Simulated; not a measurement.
## Se on Cu(100), ontop start, 2x2 cell: photoemission fingerprints

Wanted: core-level shifts and unfolded surface bands for Se on Cu(100), ontop start, 2x2 cell.

Method: DFT, PBE, plane-wave PAW, scalar-relativistic; PAW set soft_1.

Report form: the programs' logs are mostly left out.

### Step 1. The structure

The cell holds 5 atoms: 5 Cu. Cell: a = 2.567 Å, b = 2.567 Å, c = 22.260 Å, α = 90.0°, β = 90.0°, γ = 90.0°. It derives from Cu. Vacuum lies along c.

### Step 2. The clean face

The clean face is the reference for what the added atoms change.

The input, input.yaml:

```yaml
crystal:
  lattice:
    - [2.5667976157, 0.0, 0.0]
    - [0.0, 2.5667976157, 0.0]
    - [0.0, 0.0, 22.26]
  atoms:
    - { symbol: Cu, position: [0.0, 0.0, 0.663072776] }
    - { symbol: Cu, position: [0.5, 0.5, 0.581536388] }
    - { symbol: Cu, position: [0.0, 0.0, 0.5] }
    - { symbol: Cu, position: [0.5, 0.5, 0.418463612] }
    - { symbol: Cu, position: [0.0, 0.0, 0.336927224] }
kpoints:
  mp_grid: { grid: [16, 16, 1] }
scf:
  occupations: { method: fermi_dirac, width: 0.05 }
  n_extra_bands: 12
hamiltonian:
  xc: pbe
  pseudopotentials: { kind: paw, paw: { folder: soft_1 } }
output:
  forces: true
  write_potential: true
  volumetric_format: []
  dos:
    projected: true
    de: 0.05
    e_range: [-30, 12]
    method: { smearing: { sigma: 0.1, scheme: gaussian } }
efield:
  axis: 3
  dipole_correction: true
relax:
  f_tol: 0.03
  max_steps: 50
  constraints: [{ sites: [2, 3, 4] }]
```

Started as:

```console
> dft run input.yaml --threads 8 --pin off --max-ram 40960MiB --backend cuda --events-out ev --progress --plain --runs-dir out
```

It took 3.1 s on 1 × NVIDIA GB200 with 8 threads of Arm Neoverse V2, shared host; peak memory 1.2 GiB.

Step by step:

```csv
step,energy less that of the first step (eV),largest force component (eV/Å)
1,0.0000,0.2282
2,-0.0045,0.1511
3,-0.0074,0.0108
4,-0.0074,0.0106
```

The run keeps the 8 symmetry operations that it works with, so distortions that break them were not tested.

The atoms that moved most (Å):

```csv
atom,dx,dy,dz,length
Cu1,0.000,0.000,-0.061,0.061
```

Final coordinates:

```xyz
5
Lattice="2.5668 0.0000 0.0000 0.0000 2.5668 0.0000 0.0000 0.0000 22.2600" Properties=species:S:1:pos:R:3
Cu    0.0000    0.0000   14.6991
Cu    1.2834    1.2834   12.9494
Cu    0.0000    0.0000   11.1300
Cu    1.2834    1.2834    9.3150
Cu    0.0000    0.0000    7.5000
```

Numbers from this step:

```
free energy                                    : -33124.6988 eV
energy at zero smearing                        : -33124.6914 eV
smearing term TS                               : 0.01474 eV
Fermi energy                                   : 3.971 eV
symmetry operations                            : 8
zero of energy                                 : Fermi level
share of occupied states in no projected shell : 0.0135 of the occupied states in the window
DOS at the Fermi level                         : 1.81 states/eV/cell
work function, upper face                      : 4.451 eV
work function, lower face                      : 4.468 eV
```

The planar mean, electrostatic potential oscillates, so the rows of the table below give means over windows of 1.78 Å about each position, cut where the curve ends. Its maxima inside the range that stand out by 2 % of the span (Å: eV): 8.5: -1.90, 10.2: -1.83, 12.0: -1.80, 13.8: -2.59. Its minima: 7.6: -16.2, 9.3: -16.7, 11.1: -16.6, 12.9: -16.7, 14.7: -16.5.

From the Fermi level. Table of planar mean, electrostatic potential by z; means over each step:

```csv
z (Å),"planar mean, electrostatic potential (eV)"
0.89,4.46
2.67,4.47
4.45,4.44
6.23,1.02
8.01,-9.33
9.79,-9.54
11.57,-9.50
13.35,-9.97
15.13,-7.53
16.91,4.19
18.69,4.45
20.47,4.45
```

Recipe: projected DOS times atomic cross section and asymmetry factor (linear light, 0° from the polarisation), occupied states only, Fermi edge at 300 K, a Lorentzian width of 0.05 eV growing by 0.08 eV per eV of binding energy, and a resolution of 0.35 eV. Each atom is damped by exp[−depth/(λ cos θ)], θ = 60° from the normal, λ from the universal curve. Curves are cut 10 eV under the photon energy, above any shell that the free atom's threshold puts out of reach, or at the lower edge of the window: 10.7 eV at 21.2 eV, 10.7 eV at 150 eV, 10.7 eV at 250 eV, 10.7 eV at 1486.7 eV and 10.7 eV at 5950 eV. Matrix elements of the solid and inelastic losses aren't modelled, nor non-dipole terms, which matter above 3 keV.

Share of each shell in the spectrum's area (%), by photon energy:

```csv
shell,21.2 eV,150 eV,250 eV,1486.7 eV,5950 eV
Cu 4s,1.3,0.4,0.5,5.4,46.5
Cu 3d,98.3,99.6,99.5,94.5,53.1
```

Cross sections used, in Mb an electron:

```csv
shell,21.2 eV,150 eV,250 eV,1486.7 eV,5950 eV
Cu 4s,0.027,0.011,0.0056,2.8e-4,1.5e-5
Cu 3d,0.80,0.44,0.17,8.0e-4,3.7e-6
```

At the Fermi level the DOS is 1.81 states/eV a cell.

### Step 3. Relaxation

System of this step: Cu20Se. The cell holds 21 atoms: 1 Se and 20 Cu. Cell: a = 5.134 Å, b = 5.134 Å, c = 24.610 Å, α = 90.0°, β = 90.0°, γ = 90.0°. It derives from Cu. How the cell was made: adsorbate; added: Se; site: ontop; coverage 0.25 monolayer; cell: 2x2; on one face. Regions: ad, 1 atom (1 Se); L1, 4 atoms (4 Cu); L2, 4 atoms (4 Cu); L3, 4 atoms (4 Cu); rest, 8 atoms (8 Cu). Vacuum lies along c.

Levels and vacuum steps follow bond lengths, so the atoms are relaxed first. 12 atoms are held to stand for the bulk. A dipole correction cancels the field between unlike faces.

The input, input.yaml:

```yaml
crystal:
  lattice:
    - [5.1335952314, 0.0, 0.0]
    - [0.0, 5.1335952314, 0.0]
    - [0.0, 0.0, 24.61]
  atoms:
    - { symbol: Se, position: [0.001833013, 0.0, 0.695245835] }
    - { symbol: Cu, position: [0.0, 0.0, 0.599756197] }
    - { symbol: Cu, position: [0.5, 0.0, 0.599756197] }
    - { symbol: Cu, position: [0.0, 0.5, 0.599756197] }
    - { symbol: Cu, position: [0.5, 0.5, 0.599756197] }
    - { symbol: Cu, position: [0.25, 0.25, 0.526005689] }
    - { symbol: Cu, position: [0.75, 0.25, 0.526005689] }
    - { symbol: Cu, position: [0.25, 0.75, 0.526005689] }
    - { symbol: Cu, position: [0.75, 0.75, 0.526005689] }
    - { symbol: Cu, position: [0.0, 0.0, 0.452255181] }
    - { symbol: Cu, position: [0.5, 0.0, 0.452255181] }
    - { symbol: Cu, position: [0.0, 0.5, 0.452255181] }
    - { symbol: Cu, position: [0.5, 0.5, 0.452255181] }
    - { symbol: Cu, position: [0.25, 0.25, 0.378504673] }
    - { symbol: Cu, position: [0.75, 0.25, 0.378504673] }
    - { symbol: Cu, position: [0.25, 0.75, 0.378504673] }
    - { symbol: Cu, position: [0.75, 0.75, 0.378504673] }
    - { symbol: Cu, position: [0.0, 0.0, 0.304754165] }
    - { symbol: Cu, position: [0.5, 0.0, 0.304754165] }
    - { symbol: Cu, position: [0.0, 0.5, 0.304754165] }
    - { symbol: Cu, position: [0.5, 0.5, 0.304754165] }
kpoints:
  mp_grid: { grid: [6, 6, 1] }
scf:
  occupations: { method: fermi_dirac, width: 0.05 }
  n_extra_bands: 16
hamiltonian:
  xc: pbe
  pseudopotentials: { kind: paw, paw: { folder: soft_1 } }
output:
  forces: true
  write_potential: true
  volumetric_format: []
efield:
  axis: 3
  dipole_correction: true
relax:
  f_tol: 0.03
  max_steps: 45
  constraints: [{ sites: [9, 10, 11, 12, 13, 14, 15, 16, 17, 18, 19, 20] }]
```

The job ended after 16 s (1 × NVIDIA GB200 with 8 threads; peak memory 1.6 GiB; 59 s of CPU time).

Step by step:

```csv
step,energy less that of the first step (eV),largest force component (eV/Å)
1,0.0000,1.8135
2,-0.2345,0.4773
3,-0.2882,0.4716
4,-0.3472,0.3568
5,-0.4565,0.5977
6,-0.6371,0.6711
7,-0.8030,0.4369
8,-0.9220,0.3013
9,-0.9779,0.1120
10,-0.9855,0.0077
11,-0.9855,0.0076
```

The run keeps the 2 symmetry operations that it works with, so distortions that break them were not tested.

The atoms that moved most (Å):

```csv
atom,dx,dy,dz,length
Se1,1.262,0.000,-0.535,1.371
Cu2,-0.064,0.000,-0.033,0.072
Cu3,0.047,0.000,-0.030,0.056
Cu9,-0.003,-0.007,0.008,0.011
Cu7,-0.003,0.007,0.008,0.011
Cu8,-0.003,-0.008,-0.007,0.011
Cu6,-0.003,0.008,-0.007,0.011
Cu4,0.008,0.000,-0.001,0.008
```

This step gave:

| Quantity | Value |
| --- | --- |
| free energy | -137968.8804 eV |
| energy at zero smearing | -137968.8459 eV |
| smearing term TS | 0.06886 eV |
| Fermi energy | 3.304 eV |
| symmetry operations | 2 |
| work function, upper face | 5.319 eV |
| work function, lower face | 4.529 eV |

The relaxation ends 47 meV an atom lower, with a largest force component of 0.0076 eV/Å on the free atoms. For the work function, upper face, step 2 gave 4.45 eV; this run, with 21 atoms, gives 5.32 eV (+20 %).

### Step 4. Layer-resolved bands, DOS and potential

This is the main run. States are solved along the surface zone's path and weighed by where they lie along the normal, since photoemission sees the top layers. The cell holds 4 small cells, so the bands are unfolded.

The input, input.yaml:

```yaml
crystal:
  lattice:
    - [5.1335952314, 0.0, 0.0]
    - [0.0, 5.1335952314, 0.0]
    - [0.0, 0.0, 24.61]
  atoms:
    - { symbol: Se, position: [0.2476642228, 0.0, 0.6734932638] }
    - { symbol: Cu, position: [-0.0124004261, 0.0, 0.5984119262] }
    - { symbol: Cu, position: [0.5091801323, 0.0, 0.598531463] }
    - { symbol: Cu, position: [0.001606603, 0.5, 0.5997339011] }
    - { symbol: Cu, position: [0.4992309131, 0.5, 0.5994966522] }
    - { symbol: Cu, position: [0.2494668265, 0.2515507629, 0.5257285913] }
    - { symbol: Cu, position: [0.7495054825, 0.2514045823, 0.5263440681] }
    - { symbol: Cu, position: [0.2494668265, 0.7484492371, 0.5257285913] }
    - { symbol: Cu, position: [0.7495054825, 0.7485954177, 0.5263440681] }
    - { symbol: Cu, position: [0.0, 0.0, 0.452255181] }
    - { symbol: Cu, position: [0.5, 0.0, 0.452255181] }
    - { symbol: Cu, position: [0.0, 0.5, 0.452255181] }
    - { symbol: Cu, position: [0.5, 0.5, 0.452255181] }
    - { symbol: Cu, position: [0.25, 0.25, 0.378504673] }
    - { symbol: Cu, position: [0.75, 0.25, 0.378504673] }
    - { symbol: Cu, position: [0.25, 0.75, 0.378504673] }
    - { symbol: Cu, position: [0.75, 0.75, 0.378504673] }
    - { symbol: Cu, position: [0.0, 0.0, 0.304754165] }
    - { symbol: Cu, position: [0.5, 0.0, 0.304754165] }
    - { symbol: Cu, position: [0.0, 0.5, 0.304754165] }
    - { symbol: Cu, position: [0.5, 0.5, 0.304754165] }
kpoints:
  mp_grid: { grid: [8, 8, 1] }
scf:
  occupations: { method: fermi_dirac, width: 0.05 }
  n_extra_bands: 18
hamiltonian:
  xc: pbe
  pseudopotentials: { kind: paw, paw: { folder: soft_1 } }
output:
  forces: true
  write_potential: true
  volumetric_format: []
  dos:
    projected:
      site_lists:
        adsorbate: [0]
        layer_1: [1, 2, 3, 4]
        layer_2: [5, 6, 7, 8]
        layer_3: [9, 10, 11, 12]
        other_layers: [13, 14, 15, 16, 17, 18, 19, 20]
    de: 0.05
    e_range: [-30, 12]
    method: { smearing: { sigma: 0.15, scheme: gaussian } }
  eigenstates:
    kpoints:
      - [0.0, 0.0, 0.0]
      - [-0.07142857, -0.07142857, 0.0]
      - [-0.14285714, -0.14285714, 0.0]
      - [-0.21428571, -0.21428571, 0.0]
      - [-0.28571429, -0.28571429, 0.0]
      - [-0.35714286, -0.35714286, 0.0]
      # [... 24 more points ...]
      - [0.0, -0.2, 0.0]
      - [0.0, -0.1, 0.0]
    e_range: [-8.0, 4.0]
    unfold:
      supercell_matrix: [[2, 0, 0], [0, 2, 0], [0, 0, 1]]
      layers:
        axis: 3
        edges: [0.142219, 0.433817, 0.433917, 0.566093, 0.566193, 0.836027]
efield:
  axis: 3
  dipole_correction: true
```

Wall time 9.7 s (1 × NVIDIA GB200 with 8 threads); peak memory 3.9 GiB; 36 s of CPU time.

This step gave:

| Property | Result |
| --- | --- |
| free energy | -137968.8993 eV |
| energy at zero smearing | -137968.8659 eV |
| smearing term TS | 0.06668 eV |
| Fermi energy | 3.305 eV |
| share of occupied states in no projected shell | 0.0137 of the occupied states in the window |
| DOS at the Fermi level | 7.995 states/eV/cell |
| work function, upper face | 5.338 eV |
| work function, lower face | 4.538 eV |

A(k,E), total over k along the path and E. Zero: Fermi level.

Ten even steps from '0' (0.0 eV⁻¹) to '9' (15.0 eV⁻¹), each cell a mean:
```
00100000000000000000000000000001000
21100000000000000000000000000101012
01000000000000000000000000000010110
00010000000000000000000000001102000
00100000000000000000000100021120000
00000000000000000000000100122100000
00010000000000000000000034320000000
00000100000000000000000121110000000
33221111111111111111012210000011233
88997644456678888766777656655668988
44446999767887877876444444444565444
11222224777765556678887666654432211
22223454344333334345566787866432222
33344456642221112222222111133433333
55556432133222222223222211223455555
33221100101222122210001122333222233
00000110010000100001101222000000000
00000010001100000110011000000000000
00000001100011111000100000000000000
00000000010000000001000000000000000
00000000101000000010100000000000000
00000000010011111001000000000000000
```
Columns: k along the path (Å⁻¹) from 0 to 4.18; rows upwards: E (eV) from -7.7 to 2.97.

A(k,E), top over k along the path and E. Zero: Fermi level.

Ten even steps from '_' (0.00 eV⁻¹) to '@' (3.38 eV⁻¹), each cell a mean:
```
______________________..______________________________________..______
..__..__________________..______..________________________..__..____..
__..______________________......____________________________..__....__
______..__________________________________..____________....__..______
__________..__________________________________________....__..________
______________________________________________..____....__..__________
______....______________________________________----::....____________
......____......__..________________..........::::::----::::::::::....
++++--::::..................::..............::::....______......--==++
==++**####**======++**##%%@@@@@@@@%%##****####******++======++####++==
==------**%%@@%%####**##******++++##******++++============**##==----==
::::::----::==**####**====------====++********++++++++****++::--::::::
----------======------------------==========++++++++++++++====--==----
::::----==++++++==----::::::::::::::--------::::::::::----====--::::::
==++++==--::::....::..................::::::..........::::::--====++==
........__..____..__..::::......::::..____....::::::::................
__________________..______......______..______..______________________
____________________....__________....________________________________
________________________..........______..____________________________
______________________________________________________________________
______________________________________________________________________
________________________..____________________________________________
```
Columns: k along the path (Å⁻¹) from 0 to 4.18; rows upwards: E (eV) from -7.7 to 2.97.

A(k,E), middle over k along the path and E. Zero: Fermi level.

Ten even steps from '0' (0.0 eV⁻¹) to '9' (6.2 eV⁻¹), each cell a mean:
```
00100000000000000000010000000000000
21000000000000000000000000000000012
01000000000000000000001000000010210
00000000000000000000000000000102000
00100000000000000000000000011120000
00000000000000000000000000022100000
00010000000000000000000023320000000
00000000000000000000000021000000000
21001010110110100100001200000001112
99986433333456665444555544444557989
33445887666787877765333333322355433
11122123566765556777786545544432111
11212443344333333345667898866422221
22223357642211111122222111133322222
55657532233222222223221101123566655
44331100101221112210001122444233344
00000100000000100001101333100000000
00000010000000000100011000000000000
00000001000001011000100000000000000
00000000000000000000000000000000000
00000000100000000000100000000000000
00000000010010000001000000000000000
```
Columns: k along the path (Å⁻¹) from 0 to 4.18; rows upwards: E (eV) from -7.7 to 2.97.

A(k,E), bottom over k along the path and E. Zero: Fermi level.

Values in eV⁻¹, 12 rows by 16 columns, each cell a mean:
```
0.6 0.4 0.3 0.2 0.3 0.2 0.0 0.1 0.3 0.4 0.1 0.1 0.0 0.3 0.6 0.5
0.4 0.2 0.2 0.2 0.3 0.4 0.2 0.3 0.3 0.1 0.2 0.0 0.2 0.9 0.8 0.5
0.1 0.4 0.3 0.3 0.2 0.3 0.5 0.5 0.2 0.3 0.5 0.2 1.2 1.0 0.3 0.0
0.1 0.3 0.4 0.3 0.3 0.3 0.3 0.2 0.3 0.2 0.4 2.0 1.1 0.2 0.1 0.1
1.8 1.3 0.9 0.9 1.0 1.2 1.9 1.5 1.2 0.9 1.5 0.6 0.4 0.7 1.3 1.8
4.1 4.5 5.1 4.8 4.5 5.2 4.9 5.1 4.7 4.2 3.6 3.7 3.9 4.3 4.6 4.1
1.2 1.6 2.2 2.8 3.6 3.2 3.0 3.1 3.7 4.7 4.6 4.6 3.9 2.5 1.5 1.3
2.6 2.9 2.8 2.8 2.1 1.2 1.0 1.1 1.3 1.5 1.2 1.1 2.0 2.8 3.1 2.6
1.6 1.3 0.9 0.6 0.6 1.1 1.2 1.2 0.9 0.7 1.1 1.6 1.4 1.1 1.2 1.6
0.1 0.0 0.3 0.5 0.3 0.4 0.1 0.3 0.4 0.3 0.6 0.1 0.1 0.0 0.0 0.1
0.0 0.0 0.0 0.3 0.4 0.1 0.4 0.2 0.3 0.5 0.1 0.0 0.0 0.0 0.0 0.0
0.0 0.0 0.0 0.1 0.4 0.5 0.4 0.5 0.4 0.2 0.0 0.0 0.0 0.0 0.0 0.0
```
Columns: k along the path (Å⁻¹) from 0 to 4.18; rows upwards: E (eV) from -7.7 to 2.97.

Peaks of A(k,E) at the labelled points: for each region the eleven nearest the zero at most, each over 6 % of that point's highest, less those above the energy where the solved bands run out; weight and spread sum the levels within three half widths or 0.3 eV, so near peaks share levels. Peaks of the spectral function, the first 40 of 132 rows:

```csv
point,weight on,E (eV),A (1/eV),weight near the peak,rms spread of levels (eV)
M,total,-2.36,8.763,2.112,0.105
M,total,-2.06,6.466,3.674,0.179
M,total,-1.94,10.82,5.052,0.161
M,total,-1.68,18.14,9.013,0.174
M,total,-1.58,15.22,7.541,0.115
M,total,-1.44,21.72,8.344,0.144
M,total,-1.24,8.181,5.186,0.158
M,total,-1.06,7.789,2.409,0.149
M,total,-0.78,2.345,1.283,0.116
M,total,2.16,7.672,1.845,0.046
M,total,2.24,6.955,1.845,0.046
M,top,-2.36,2.777,0.706,0.101
M,top,-2.06,1.797,0.826,0.163
M,top,-1.94,1.149,0.76,0.179
M,top,-1.68,2.184,0.848,0.127
M,top,-1.58,2.523,0.819,0.125
M,top,-1.24,6.05,1.085,0.06
M,top,-0.78,1.788,0.266,0.034
M,top,1.02,1.013,0.194,0.07
M,top,1.7,0.493,0.073,0
M,top,2.16,0.99,0.212,0.044
M,top,2.24,0.711,0.212,0.044
M,middle,-4.2,8.575,1.764,0.062
M,middle,-3.8,4.068,0.884,0.121
M,middle,-3.38,0.985,0.659,0.118
M,middle,-3.14,3.162,0.787,0.145
M,middle,-2.86,1.007,0.682,0.136
M,middle,-2.36,2.118,0.469,0.099
M,middle,-1.94,5.05,2.112,0.148
M,middle,-1.68,7.297,4.242,0.188
M,middle,-1.44,13.13,3.45,0.115
M,middle,2.16,3.497,0.838,0.046
M,middle,2.24,3.137,0.838,0.046
M,bottom,-3.14,3.562,0.801,0.136
M,bottom,-2.86,0.96,0.723,0.13
M,bottom,-2.36,3.866,0.936,0.11
M,bottom,-2.12,2.109,1.66,0.196
M,bottom,-1.94,4.614,2.178,0.161
M,bottom,-1.68,8.658,3.921,0.163
M,bottom,-1.58,7.722,3.256,0.103
```

The DOS has structure finer than the step of the table below, so its rows give means over 1 eV, whole bins alone (the curve runs from -14.4 to 4.58 eV). Peaks (eV: height): total -2.8: 76.9, -1.6: 94.3; Cu 3d -1.6: 91.9; Cu 4s -5.8: 4.07, -4.8: 4.56, 0.0: 3.23, 0.9: 3.45; Se 4p -3.4: 1.61, -0.9: 1.80; Cu 4p* -2.9: 1.10, 0.1: 1.54, 2.6: 3.88, 3.8: 3.90.

* holds the states left over by the projection beside any projected weight of its own. Table of DOS by E, zero at the Fermi level; means over each step; values in states/eV/cell:

```csv
E (eV),total,Cu 3d,Cu 4s,Se 4p,Cu 4p*,Se 4s
-13,0.683,0.0206,0.0709,0.00487,8.9e-4,0.585
-12,1.32,0.0401,0.134,0.00940,0.00176,1.13
-11,0,0,0,0,0,0
-10,0,0,0,0,0,0
-9,0.417,0.00123,0.410,3.8e-4,0.00238,0.00313
-8,1.35,0.0223,1.30,0.00294,0.0153,0.0108
-7,2.56,0.151,2.33,0.0124,0.0451,0.0211
-6,3.90,0.724,3.01,0.0479,0.0937,0.0313
-5,11.5,6.98,4.05,0.209,0.215,0.0427
-4,37.3,33.7,2.31,0.733,0.510,0.0439
-3,62.9,59.5,1.35,1.13,0.883,0.0281
-2,80.4,77.9,1.44,0.566,0.480,0.0139
-1,19.9,15.6,2.36,1.41,0.512,0.00336
0,6.95,2.17,2.79,0.763,1.22,0.00654
1,6.41,1.06,2.78,0.395,2.17,0.0107
2,5.79,0.535,2.12,0.196,2.92,0.00972
3,5.53,0.329,1.93,0.105,3.16,0.00641
4,6.59,0.288,2.55,0.0877,3.65,0.00795
```

(Continued in part 2 of 2.)

[Logs are printed without paths, hosts, clocks, repeated set-up lines and the standing remarks that a program may print on its own settings, such as how far it seeks lower states.]

[Hosts, paths, dates, database ids (printed as entryN), source tags and the programs' standing remarks are cut or masked in the printed files.]

[Maps of the electrostatic potential energy from the program leave out the sawtooth potential of an applied field or a dipole correction, so their vacuum need not be flat; work functions include it.]
